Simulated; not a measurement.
Entries from a set of simulations; values are calculated unless marked as measured.

Cs3Bi (model cell, started as anti-ReO3 type): phonons and vibrational spectra. Symmetry: Pm-3m, No. 221, cubic system. The conventional cell has a = 7.577 Å, b = 7.577 Å, c = 7.577 Å, α = 90.00°, β = 90.00°, γ = 90.00°. Nearest to Bi lie 6 Cs at 3.79 Å. Cs has 2 Bi at 3.79 Å nearest. Farther neighbours are not listed. The calculation used DFT PBEsol, scalar-relativistic, plane waves, PAW, with cutoff 420 eV, 6×6×6 k-mesh, 1×1×1 q-mesh, Methfessel-Paxton occupations, smearing width 0.15 eV in one of its runs. The space group after relaxation (within 0.01 Å) is Pm-3m and the volume per atom is 109 Å³. The electronic character is no gap on this mesh, the highest optical mode at the zone centre (no LO-TO term) is 71.8 cm⁻¹ and the lowest optical zone-centre mode is 12.9 cm⁻¹. The lowest mode on the q mesh (acoustic modes at Γ apart) is 12.9 cm⁻¹. The imaginary modes on the 1×1×1 q mesh are none. It took 4 runs, 2.5 min in all on 4 threads of Arm Neoverse V2, shared host (the runs of this entry). The structure is a minimum as far as tested: no mode is imaginary at the 1 irreducible wavevectors of the 1×1×1 mesh, and the softest away from the acoustic zeros lies at 13 cm⁻¹. The optical modes at Γ span 13 to 72 cm⁻¹. The structure was built from a prototype and need not be the compound's stable phase. The q mesh is too sparse to interpolate, so only the solved wavevectors are given. With no gap, or one that is small against the smearing, the frequencies hang on the k mesh and the smearing, most of all near Kohn anomalies. Spin-orbit coupling is left out, which can matter for the heavy elements here. The starting cell was built on a prototype and not taken from a measurement, so the phase need not exist. These are harmonic frequencies at zero temperature: anharmonic shifts, linewidths and thermal expansion are left out.

```xyz
4
Lattice="7.5775 0.0000 0.0000 0.0000 7.5775 0.0000 0.0000 0.0000 7.5775" Properties=species:S:1:pos:R:3 pbc="T T T"
Bi    0.0000    0.0000    0.0000
Cs    3.7887    0.0000    0.0000
Cs    0.0000    3.7887    0.0000
Cs    0.0000    0.0000    3.7887
```

[Logs are printed without paths, hosts, clocks, repeated set-up lines and the standing remarks that a program may print on its own settings, such as how far it seeks lower states.]

[Hosts, paths, dates, database ids (printed as entryN), source tags and the programs' standing remarks are cut or masked in the printed files.]
